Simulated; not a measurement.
**The germanene bilayer (AB) between two gates**

How do the bands of the germanene bilayer (AB) follow a displacement field between two gates?

Calculated with an electronic-structure code; plane-wave DFT, PBE-D3(BJ), built-in PAW.

## 1. Starting point

The cell holds 4 atoms: 4 Ge. Its edges and angles: a = 4.060 Å, b = 4.060 Å, c = 22.380 Å, α = 90.0°, β = 90.0°, γ = 120.0°. Regions: layer 1: germanene, 2 atoms (2 Ge); layer 2: germanene, 2 atoms (2 Ge). Vacuum lies along c.

## 2. Relaxing the slab

The starting cell is a guess, so the in-plane lattice and the atoms are relaxed first, with the slab cut off from its images along the normal. The program lengthens the vector along the normal by itself, so c and the volume that it reports differ from the typed ones.

input.yaml reads:

```yaml
crystal:
  lattice:
    - [4.06, 0.0, 0.0]
    - [-2.03, 3.5160631394, 0.0]
    - [0.0, 0.0, 22.38]
  atoms:
    - { symbol: Ge, position: [0.6666666667, 0.3333333333, 0.4021447721] }
    - { symbol: Ge, position: [0.3333333333, 0.6666666667, 0.4329758713] }
    - { symbol: Ge, position: [0.0, 0.0, 0.5670241287] }
    - { symbol: Ge, position: [0.6666666667, 0.3333333333, 0.5978552279] }
  periodic: [true, true, false]
kpoints:
  mp_grid: { grid: [12, 12, 1] }
hamiltonian:
  xc: pbe
  dispersion: d3bj
scf:
  occupations: { method: fermi_dirac, width: 0.05 }
  convergence: { dr2_threshold: 1.0e-09 }
relax:
  f_tol: 0.004
  max_steps: 90
  cell: {}
output:
  write_potential: true
  write_density: true
  volumetric_format: npy
```

Run with:

```console
$ dft run input.yaml --threads 4 --pin off --max-ram 6144MiB --backend cpu --events-out ev --progress --plain --runs-dir out
```

Numbers of over 12 decimals in the logs are rounded to 6 here.

Log:

```text
Warning: crystal.periodic: the lattice vector that does not repeat stood 0.000° off the slab's normal, 22.380 Å along it as the deck builds it. The run solves the slab on a vector along the normal, 32.560 Å long, with every atom where it was (on the deck's vector they left 18.00 Å outside them, and the widest stretch free of ions among them is 3.00 Å). A fractional position that the run reports is one of the run's ce [...]
Warning: relax.cell: scf.convergence.dr2_threshold = 1e-9 eV is looser than the 1.93438189707e-10 eV advised for a relaxation that steers and ends on the stress (1e-10 eV for each atom of the cell: 4, times the square of relax.cell.stress_2d_tol = 0.05 N/m over 14.4 Å (the atoms' height at the walk's start and 5 Å past either face), 3.477e-2 GPa, over a crystal's default 0.05). What an SCF threshold leaves in a stress goes as its square root, and in the free energy as the threshold itself, and one threshold admits the most on a small cell: [figures from the program's tests cut] Set scf.convergence.dr2_threshold to 1.93438189707e-10 eV or tighter. [rest of the remark cut]
crystal.periodic: the lattice vector that does not repeat stood 0.000° off the slab's normal, 22.380 Å along it as the deck builds it. The run solves the slab on a vector along the normal, 32.560 Å long, with every atom where it was (on the deck's vector they left 18.00 Å outside them, and the widest stretch free of ions among them is 3.00 Å). A fractional position that the run reports is one of the run's cell, which [...]
Engine: dft, aarch64-unknown-linux-gnu
Pseudopotentials: kind: paw
Pseudopotential: Ge, paw, valence charge 14, recommended cutoff 420 eV (normal), Ge.paw
Functional definition: PBE
  parameter kappa = 0.804
  parameter beta = 0.066725
  exchange = pbe_x(kappa = kappa, mu = beta*pi^2/3)
  correlation = pbe_c(beta = beta)
Crystal: 4 atoms, lattice volume = 464.801 Å³
Basis set: ecut = 420 eV, 9061 PW (Γ), exchange–correlation on 60×60×450 points (8 copies of the dense FFT grid, shifted against one another)
Bands: 34, of which v1, the nominal top of the filled ones, is band 28 counted from 1 (27 counted from 0)
Symmetry: 12 space group operations
Space group: P-3m1 (ITA 164), of the structure as read, at distance tolerance 7.7e-5 Å
k-points: 19 of 144
Non-local potential: Ge, projectors of the file, l = 0: 2, l = 1: 2, l = 2: 3, l = 3: 1
PAW form: soft (Blöchl's): semilocal exchange-correlation on the pseudo side does not see the compensation charge
PAW one-centre angular grid: Ge, 590 points (default); XC on 64 Gauss nodes
Initial density: superposition of atomic densities (neutral atoms: chi_scale 0, normalization atom), corrected by the library's trained network
Initial wavefunctions: pseudopotential atomic-orbital guess
Functional: x = pbe(κ = 0.804, μ = 0.219515), c = pbe(β = 0.066725)
SCF iter   1: F=—  HF=-17178.957262 eV  |F-HF|=—  |Δ(HF+E_count)|=         —  Δρ=1.51e-3  dr2=1.66e-2  ethr=1.77e-3  ⟨swp⟩=9.5  Hψ=3131  notcnv=0
preconditioner: auto → LDOS  [insulator: Δε(μ)=0.294 eV  Ē_g=21.815 eV  σ=0.050 eV  W_gap=0.63  n_scr=60 (ndim 8)  ℏωp=12.9 eV  f_vac=0.747  D(μ)=0.41/eV (n_scr^D=4)  ε∞_Penn≈1.3  β→1.0]
SCF iter   2: F=—  HF=-17178.956904 eV  |F-HF|=—  |Δ(HF+E_count)|=   3.59e-4  Δρ=1.16e-3  dr2=2.37e-2  ethr=2.97e-5  ⟨swp⟩=3.0  Hψ=1635  notcnv=0  defer=14
SCF iter   3: F=—  HF=-17178.953622 eV  |F-HF|=—  |Δ(HF+E_count)|=   3.28e-3  Δρ=5.18e-4  dr2=8.30e-3  ethr=2.97e-5  ⟨swp⟩=3.9  Hψ=1454  notcnv=0  defer=14
SCF iter   4: F=—  HF=-17178.952310 eV  |F-HF|=—  |Δ(HF+E_count)|=   1.31e-3  Δρ=1.55e-4  dr2=4.10e-4  ethr=1.48e-5  ⟨swp⟩=2.0  Hψ=718  notcnv=0  defer=14
SCF iter   5: F=—  HF=-17178.952195 eV  |F-HF|=—  |Δ(HF+E_count)|=   1.15e-4  Δρ=3.96e-5  dr2=3.10e-5  ethr=7.32e-7  ⟨swp⟩=3.6  Hψ=1421  notcnv=0  defer=14
SCF iter   6: F=—  HF=-17178.952207 eV  |F-HF|=—  |Δ(HF+E_count)|=   1.25e-5  Δρ=8.23e-6  dr2=6.52e-7  ethr=5.53e-8  ⟨swp⟩=2.9  Hψ=1110  notcnv=0  defer=14
SCF iter   7: F=—  HF=-17178.952195 eV  |F-HF|=—  |Δ(HF+E_count)|=   1.22e-5  Δρ=2.09e-6  dr2=1.13e-8  ethr=1.16e-9  ⟨swp⟩=3.1  Hψ=1306  notcnv=0  defer=14
SCF iter   8: F=—  HF=-17178.952195 eV  |F-HF|=—  |Δ(HF+E_count)|=   5.16e-8  Δρ=7.23e-7  dr2=2.64e-9  ethr=2.02e-11  ⟨swp⟩=3.1  Hψ=1399  notcnv=0  defer=14
SCF iter   9: F=-17178.952195 eV  HF=-17178.952195 eV  |F-HF|=1.54e-9  |Δ(HF+E_count)|=  7.79e-10  Δρ=1.54e-7  dr2=7.89e-11  ethr=1.79e-12  ⟨swp⟩=10.4  Hψ=4336  notcnv=0
SCF 1 converged in 9 iterations: F = -17178.952195 eV  dr2 = 7.89e-11
  greatest PAW one-centre occupation: 0.998 electrons in one spin orbital (limit 2), on the Ge atom at site 3 (counted from 0), in its partial waves of l = 2
relax step   1: F+E_penalty+E_count = -17178.95219531 eV  Δ(F+E_penalty+E_count) = +0.000e0 eV  max|allowed force component| = 9.111e-2 eV/Å  Δτ_max = 0.0000 Å  P = -1.485 N/m  Ω = 464.801 Å³  fix = [c, alpha, beta]  reactions: c -0.000 N/m  (9 SCF iters, accepted)
Crystal: 4 atoms, lattice volume = 454.459 Å³
Basis set: ecut = 420 eV, 8917 PW (Γ), exchange–correlation on 60×60×450 points (8 copies of the dense FFT grid, shifted against one another)
Initial density: handed on by an earlier stage of this run
Initial wavefunctions: those handed on with the density
iter 1 solved again at ethr=3.17e-4 eV; its pass at ethr=3.10e-3 eV (dr2=1.78e-1 eV) is discarded
SCF iter   1: F=—  HF=-17178.985048 eV  |F-HF|=—  |Δ(HF+E_count)|=         —  Δρ=4.97e-3  dr2=1.80e-1  ethr=3.17e-4  ⟨swp⟩=2.0  Hψ=4020  notcnv=0
preconditioner: auto → LDOS  [insulator: Δε(μ)=0.281 eV  Ē_g=21.964 eV  σ=0.050 eV  W_gap=0.71  n_scr=60 (ndim 8)  ℏωp=13.0 eV  f_vac=0.756  D(μ)=0.47/eV (n_scr^D=4)  ε∞_Penn≈1.4  β→1.0]
SCF iter   2: F=—  HF=-17179.053989 eV  |F-HF|=—  |Δ(HF+E_count)|=   6.89e-2  Δρ=4.16e-3  dr2=5.03e-1  ethr=3.17e-4  ⟨swp⟩=4.5  Hψ=1623  notcnv=0  defer=4  recentre
SCF iter   3: F=—  HF=-17178.964214 eV  |F-HF|=—  |Δ(HF+E_count)|=   8.98e-2  Δρ=1.65e-3  dr2=1.61e-2  ethr=3.17e-4  ⟨swp⟩=5.6  Hψ=1660  notcnv=0  defer=9
SCF iter   4: F=—  HF=-17178.963559 eV  |F-HF|=—  |Δ(HF+E_count)|=   6.55e-4  Δρ=9.50e-5  dr2=5.45e-5  ethr=2.87e-5  ⟨swp⟩=2.8  Hψ=1066  notcnv=0  defer=13
SCF iter   5: F=—  HF=-17178.963498 eV  |F-HF|=—  |Δ(HF+E_count)|=   6.07e-5  Δρ=4.70e-5  dr2=1.62e-5  ethr=9.72e-8  ⟨swp⟩=3.3  Hψ=1711  notcnv=0  defer=13
SCF iter   6: F=—  HF=-17178.963491 eV  |F-HF|=—  |Δ(HF+E_count)|=   7.25e-6  Δρ=1.49e-5  dr2=2.56e-6  ethr=2.90e-8  ⟨swp⟩=2.2  Hψ=1178  notcnv=0  defer=13
[...]
SCF iter   3: F=—  HF=-17178.963577 eV  |F-HF|=—  |Δ(HF+E_count)|=   9.34e-2  Δρ=1.99e-3  dr2=4.07e-2  ethr=3.51e-4  ⟨swp⟩=5.5  Hψ=1663  notcnv=0
SCF iter   4: F=—  HF=-17178.959053 eV  |F-HF|=—  |Δ(HF+E_count)|=   4.52e-3  Δρ=2.08e-4  dr2=1.12e-4  ethr=7.27e-5  ⟨swp⟩=2.6  Hψ=966  notcnv=0  defer=11
SCF iter   5: F=—  HF=-17178.959007 eV  |F-HF|=—  |Δ(HF+E_count)|=   4.54e-5  Δρ=6.22e-5  dr2=4.48e-5  ethr=2.01e-7  ⟨swp⟩=3.2  Hψ=1347  notcnv=0  defer=12
SCF iter   6: F=—  HF=-17178.959011 eV  |F-HF|=—  |Δ(HF+E_count)|=   3.36e-6  Δρ=1.32e-5  dr2=1.43e-6  ethr=7.99e-8  ⟨swp⟩=2.6  Hψ=1214  notcnv=0  defer=13
SCF iter   7: F=—  HF=-17178.958997 eV  |F-HF|=—  |Δ(HF+E_count)|=   1.33e-5  Δρ=5.10e-6  dr2=1.06e-7  ethr=2.56e-9  ⟨swp⟩=3.0  Hψ=1319  notcnv=0  defer=13
SCF iter   8: F=—  HF=-17178.958998 eV  |F-HF|=—  |Δ(HF+E_count)|=   2.41e-7  Δρ=1.24e-6  dr2=6.04e-9  ethr=1.89e-10  ⟨swp⟩=3.1  Hψ=1278  notcnv=0  defer=13
SCF iter   9: F=-17178.958998 eV  HF=-17178.958998 eV  |F-HF|=2.85e-9  |Δ(HF+E_count)|=   2.06e-8  Δρ=4.07e-7  dr2=6.42e-10  ethr=1.79e-12  ⟨swp⟩=10.7  Hψ=4462  notcnv=0
SCF 3 converged in 9 iterations: F = -17178.958998 eV  dr2 = 6.42e-10
relax step   3: F+E_penalty+E_count = -17178.95899766 eV  Δ(F+E_penalty+E_count) = +4.485e-3 eV  max|allowed force component| = 2.029e-1 eV/Å  Δτ_max = 0.1943 Å  P = +0.488 N/m  Ω = 446.606 Å³  energy of the carried Pulay correction = +5.779e-4 eV  fix = [c, alpha, beta]  (9 SCF iters, rejected (line search))
[...]
relax step   4: F+E_penalty+E_count = -17178.97698536 eV  Δ(F+E_penalty+E_count) = -1.350e-2 eV  max|allowed force component| = 7.095e-3 eV/Å  Δτ_max = 0.0932 Å  P = -0.155 N/m  Ω = 454.019 Å³  energy of the carried Pulay correction = +3.397e-4 eV  fix = [c, alpha, beta]  reactions: c -0.000 N/m  (8 SCF iters, accepted)
[...]
relax step   5: F+E_penalty+E_count = -17178.97381646 eV  Δ(F+E_penalty+E_count) = +3.169e-3 eV  max|allowed force component| = 5.536e-2 eV/Å  Δτ_max = 0.0127 Å  P = +0.762 N/m  Ω = 448.346 Å³  energy of the carried Pulay correction = +5.216e-4 eV  fix = [c, alpha, beta]  (7 SCF iters, rejected (line search))
[...]
relax step   6: F+E_penalty+E_count = -17178.97725218 eV  Δ(F+E_penalty+E_count) = -2.668e-4 eV  max|allowed force component| = 1.261e-3 eV/Å  Δτ_max = 0.0074 Å  P = +0.005 N/m  Ω = 452.860 Å³  energy of the carried Pulay correction = +3.767e-4 eV  fix = [c, alpha, beta]  reactions: c +0.000 N/m  (7 SCF iters, accepted)
Basis set: ecut = 420 eV, 8917 PW (Γ), exchange–correlation on 54×54×450 points (8 copies of the dense FFT grid, shifted against one another)
Initial wavefunctions: pseudopotential atomic-orbital guess (no wavefunctions were taken with the density)
iter 1 solved again at ethr=2.07e-7 eV; its pass at ethr=3.10e-3 eV (dr2=1.16e-4 eV) is discarded
SCF iter   1: F=—  HF=-17178.977019 eV  |F-HF|=—  |Δ(HF+E_count)|=         —  Δρ=7.04e-6  dr2=5.17e-8  ethr=2.07e-7  ⟨swp⟩=5.5  Hψ=5408  notcnv=0
eigensolver tolerance schedule: the retry pair's looser diagonalisation over-reported the residual by 2237.66 of it (diagonalisation noise at 0.18 of the residual, at the tolerance the schedule requests for it); recorded, not acted on — ethr = c·dr2/N_el stays at c = 1.0e-1
preconditioner: auto → LDOS  [insulator: Δε(μ)=0.268 eV  Ē_g=21.886 eV  σ=0.050 eV  W_gap=0.67  n_scr=60 (ndim 8)  ℏωp=13.1 eV  f_vac=0.748  D(μ)=0.46/eV (n_scr^D=4)  ε∞_Penn≈1.4  β→1.0]
SCF iter   2: F=—  HF=-17178.976886 eV  |F-HF|=—  |Δ(HF+E_count)|=   1.33e-4  Δρ=5.51e-6  dr2=6.20e-8  ethr=9.23e-11  ⟨swp⟩=4.4  Hψ=1896  notcnv=0
SCF iter   3: F=—  HF=-17178.976885 eV  |F-HF|=—  |Δ(HF+E_count)|=   1.00e-7  Δρ=1.53e-6  dr2=8.46e-9  ethr=9.23e-11  ⟨swp⟩=2.1  Hψ=1180  notcnv=0
SCF iter   4: F=—  HF=-17178.976885 eV  |F-HF|=—  |Δ(HF+E_count)|=   1.20e-8  Δρ=2.81e-7  dr2=2.76e-10  ethr=1.79e-12  ⟨swp⟩=12.8  Hψ=5462  notcnv=0
SCF iter   5: F=-17178.976885 eV  HF=-17178.976885 eV  |F-HF|=7.28e-12  |Δ(HF+E_count)|=  8.73e-11  Δρ=4.88e-8  dr2=4.06e-11  ethr=1.00e-12  ⟨swp⟩=8.4  Hψ=3702  notcnv=0
SCF 7 converged in 5 iterations: F = -17178.976885 eV  dr2 = 4.06e-11
relax step   7: F+E_penalty+E_count = -17178.97688542 eV  Δ(F+E_penalty+E_count) = +3.668e-4 eV  max|allowed force component| = 1.252e-3 eV/Å  Δτ_max = 0.0000 Å  P = +0.005 N/m  Ω = 452.860 Å³  fix = [c, alpha, beta]  reactions: c +0.000 N/m  stress off target by 4.84e-3 N/m on what of the cell is left free  SCF on the basis re-selected at this cell (its energy is not comparable with the rows above)  (5 SCF iters)
basis re-selected at this cell: Δ(F+E_penalty+E_count) = +3.668e-4 eV, ΔP = +0.000 N/m vs the last step (what re-selecting the basis moved, of the pressure what is left beyond the Pulay correction that the steps carried, after the strain that the cell walked since its last selection, with what the two solves' SCF thresholds leave and, on support functions, any second-order correction that the steps lacked; it is no measure of the basis error at this ecutwfc). The dense FFT grid was sized anew with the basis: this SCF ran on 27×27×225 points, the steps before it on 30×30×225, so part of this shift can come from that change (see relax.cell in the input reference). [rest of the remark cut]
SCF converged after 5 iterations
Free energy (F): -17178.976885 eV
Harris-Foulkes:  -17178.976885 eV  (|F-HF|=7.28e-12)
Internal energy: -17178.972599 eV  (E = F + TS)
E sigma→0 (E₀):  -17178.974742 eV
Entropy (-TS):   -0.004286 eV (-1.072 meV/atom)
Fermi energy:    -4.604289 eV
--- Per-component energies (eV) ---
  E_band       = -1303.712211
  E_kinetic    = 441.014177
  E_local      = -132480.593931  (includes V_loc(G=0)·N_el)
  E_nonlocal   = 1668.441497
  E_hartree    = 65281.276913
  E_xc         = -299.716185
  E_vxc        = -254.595480  (∫ρ·V_xc dr)
  E_paw        = -8073.309772  (= ΣΔE_a)
  E_vpaw       = -1240.534533  (= ΣTr[D̂ρ^β])
  E_aug_tail   = 0.001283  (compensation charges beyond the density's cutoff)
  E_ewald      = 56284.864213
  E_disp       = -0.950793  (pairwise vdW)
  E_smearing   = -0.004286  (= −TS)
  E_closure    = -0.000000  (closes the sum)
  Σ components = -17178.976885   (vs F -17178.976885, Δ=0.00e0)
--- Forces (eV/Å), atoms counted from 1 ---
  atom   1  Ge    -0.00000000     0.00000000     0.00041907
  atom   2  Ge     0.00000000    -0.00000000    -0.00125229
  atom   3  Ge     0.00000000     0.00000000     0.00125229
  atom   4  Ge    -0.00000000    -0.00000000    -0.00041907
  max |Σ_I F_I| component: 9.25e-18 eV/Å
--- 2D stress c σ (N/m, compression-positive) ---
        0.004844      -0.000000      -0.000000
       -0.000000       0.004844      -0.000000
       -0.000000      -0.000000       0.000000
  P = ½ c Tr σ = 0.0048 N/m
--- Band table (eV; the first three rows and the last of 19) ---
  k-point 0: bands = [... 24 lower, -4.8667, -4.8667, -4.8278, -4.8278, -3.9107, -3.4675, -2.4177, -0.9351, ... 2 higher]
  k-point 1: bands = [... 24 lower, -5.8749, -5.4039, -5.1147, -4.9062, -3.0176, -2.7413, -2.3967, -1.2530, ... 2 higher]
  k-point 2: bands = [... 24 lower, -6.9979, -5.7902, -5.5510, -5.2193, -2.7181, -2.4198, -2.1172, -1.0569, ... 2 higher]
  k-point 18: bands = [... 24 lower, -8.2814, -8.2814, -5.1994, -4.6409, -4.6409, -3.9759, 0.2675, 0.2675, ... 2 higher]
  the weakly bound empty levels are not read free of the cell's end (no_gap_told)
--- Relaxed structure (6 steps of the walk, 4 accepted, 1 SCFs on fresh bases) ---
  F+E_penalty+E_count = -17178.97688542 eV   max|allowed force component| = 1.252e-3 eV/Å   (the final SCF, on the basis selected at the relaxed cell)
  cell:  # Å, volume = 452.8597 Å³
    - [4.007507, 0, 0]
    - [-2.003754, 3.470603, 0]
    - [0, 0, 32.560000001608]
  atoms:
    - { symbol: Ge, position: [0.666667, 0.333333, 0.277881] }
    - { symbol: Ge, position: [0.333333, 0.666667, 0.300493] }
    - { symbol: Ge, position: [-9.850026793251624e-18, -3.7007434153633356e-17, 0.386853] }
    - { symbol: Ge, position: [0.666667, 0.333333, 0.409465] }
```

It took 40 s on 4 threads of Arm Neoverse V1, shared host; peak memory 0.92 GiB; 2.6 min of CPU time.

The steps of the relaxation:

```
step  energy less that of the first step (eV)  largest force component (eV/Å)  volume (Å³)
   1                                   0.0000                          0.0911       464.80
   2                                  -0.0113                          0.0900       454.46
   3                                  -0.0068                          0.2029       446.61
   4                                  -0.0248                          0.0071       454.02
   5                                  -0.0216                          0.0554       448.35
   6                                  -0.0251                          0.0013       452.86
  7*                                  -0.0247                          0.0013       452.86
```

Relaxation steps marked * repeat the geometry before them on a plane-wave basis chosen anew for their cell, so energy and pressure can jump there. Relaxation steps 3, 5 were tried and not accepted.

The run keeps the 12 symmetry operations that it works with, so distortions that break them were not tested.

```
cell as run  before  after  change
      a (Å)   4.060  4.008  -1.3 %
      b (Å)   4.060  4.008  -1.3 %
```

The atoms that moved most (Å, along periodic axes as changes of fractional coordinates times the final cell, across vacuum about the mean position):

```
atom     dx     dy      dz  length
 Ge3  0.000  0.000  -0.094   0.094
 Ge2  0.000  0.000   0.094   0.094
 Ge1  0.000  0.000   0.048   0.048
 Ge4  0.000  0.000  -0.048   0.048
```

The relaxed structure:

```xyz
4
Lattice="4.0075 0.0000 0.0000 -2.0038 3.4706 0.0000 0.0000 0.0000 32.5600" Properties=species:S:1:pos:R:3
Ge    2.0038    1.1569    9.0478
Ge    0.0000    2.3137    9.7841
Ge    0.0000    0.0000   12.5959
Ge    2.0038    1.1569   13.3322
```

This step gave:

```
energy at zero smearing : -17178.9747 eV
```

The lattice constant a goes from 4.060 to 4.008 Å.

(Continued in part 2 of 3.)

[Logs are printed without paths, hosts, clocks, repeated set-up lines and the standing remarks that a program may print on its own settings, such as how far it seeks lower states.]

[Hosts, paths, dates, database ids (printed as entryN), source tags and the programs' standing remarks are cut or masked in the printed files.]

[Maps of the electrostatic potential energy from the program leave out the sawtooth potential of an applied field or a dipole correction, so their vacuum need not be flat; planar profiles and work functions include it.]
